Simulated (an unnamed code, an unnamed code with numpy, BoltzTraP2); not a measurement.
# KLiH2 (invented, alpha-NaFeO2 type): |S| of electrons against n = N_ionised, fitted and tested on a withheld row

System: KLiH2 (invented, alpha-NaFeO2 type), 1 Li, 1 K and 2 H in the cell, space group R-3m. Cell as run: a = 5.976, b = 5.976, c = 5.976 Å, angles 32.2, 32.2, 32.2°, 4 atoms. From the study “KLiH2 (invented, alpha-NaFeO2 type): polar coupling, polarons and model mobilities”.

Method: DFT LDA, scalar-relativistic, plane waves, PAW (unnamed code). Settings shared by all rows: cutoff 420 eV. The relaxation-time mobilities include in-scattering, computed again from the inputs after a first pass without it. The continuum model cannot tell whether a carrier traps itself on a few atoms, as holes do in many halides and oxides. Two models stand side by side: the polaron model dresses the carrier and counts polar modes alone, while the relaxation-time model keeps the bare mass and adds acoustic and impurity scattering, so their mobilities need not agree. Hellwarth's formula also reads low where kT is well under the phonon energy, by about 3kT/2ħω. These are closed-form models on parabolic, isotropic bands, good for trends.

Parabolic valleys; elastic rates added, polar scattering with in-scattering (Rode's ladder).

Results; the value marked ? is withheld:

```tsv
n = N_ionised (cm⁻³)	|S| of electrons (μV/K)
1.000e15	973
1.000e16	?
1.000e17	579
1.000e18	389
1.000e19	199
1.000e20	55
```

Fit the rows given and predict the |S| of electrons at n = N_ionised = 1.000e16 cm⁻³.

**Law.** For a non-degenerate semiconductor the Seebeck coefficient moves by (k/e) ln 10 = 198 μV/K for each decade of carriers, a straight line in log10 n. Only rows with |S| over 200 μV/K (a picked bound, near the onset of degeneracy) and past any maximum of |S| are used. In symbols, S = c0 + c1 log10 n, with |S| of electrons in μV/K.

**Fit.** Least squares on 3 rows: the means are 16.6667 for log10 n and 647 for the value; the sums about the means are Sxx = 4.66667 and Sxy = -910. So c1 = Sxy/Sxx = -195 and c0 = 647 − c1 × 16.6667 = 3897.

```tsv
n = N_ionised (cm⁻³)	log10 n	computed	fit	computed − fit
1.000e15	15	973	972.0	1.0
1.000e17	17	579	582.0	-3.0
1.000e18	18	389	387.0	2.0
```

The slope is -195 μV/K a decade, 98 % of the non-degenerate 198.

**Prediction.** At n = N_ionised = 1.000e16 cm⁻³, log10 n = 16, so the law predicts 777.0 μV/K. The computed value is 775 μV/K, 2.0 below the prediction (0.3 % of it). The row lies between fitted rows, so this is an interpolation.

Measured cost of this study's runs, whether or not they are used above (LDA, KLiH2, 4 atoms), all on 2 threads of AMD EPYC 9R45 (Zen 5), shared host:

| program | run | k-mesh | cutoff | dense mesh | runs | wall time |
| --- | --- | --- | --- | --- | --- | --- |
| unnamed code | SCF | 6×6×6 | 420 eV | – | 2 | 1 to 1.1 s each |
| unnamed code | cell relaxation | 6×6×6 | 420 eV | – | 1 | 1.5 s |
| unnamed code | cell relaxation | 9×9×9 | 420 eV | – | 2 | 2.1 to 3 s each |
| unnamed code | SCF, dense-mesh levels and bands, from a saved state | 9×9×9 | 420 eV | 18×18×18 | 1 | 2.7 s |
| unnamed code | SCF and states at listed k-points, from a saved state | 9×9×9 | 420 eV | – | 3 | 0.71 to 1.4 s each |
| BoltzTraP2 | BoltzTraP2 interpolation and integration | – | – | 18×18×18 | 1 | 4.6 s |
| unnamed code | relaxation of atoms and states at listed k-points | 6×6×6 | 420 eV | – | 6 | 1 to 1.7 s each |
| unnamed code | DFPT phonons | 9×9×9 | 420 eV | – | 1 | 30 s |

[Launcher and loader lines and one remark on files are left out of these logs.]

[Logs are printed without paths, hosts, clocks, repeated set-up lines and the standing remarks that a program may print on its own settings, such as how far it seeks lower states.]

[Hosts, paths, dates, database ids (printed as entryN), source tags and the programs' standing remarks are cut or masked in the printed files.]
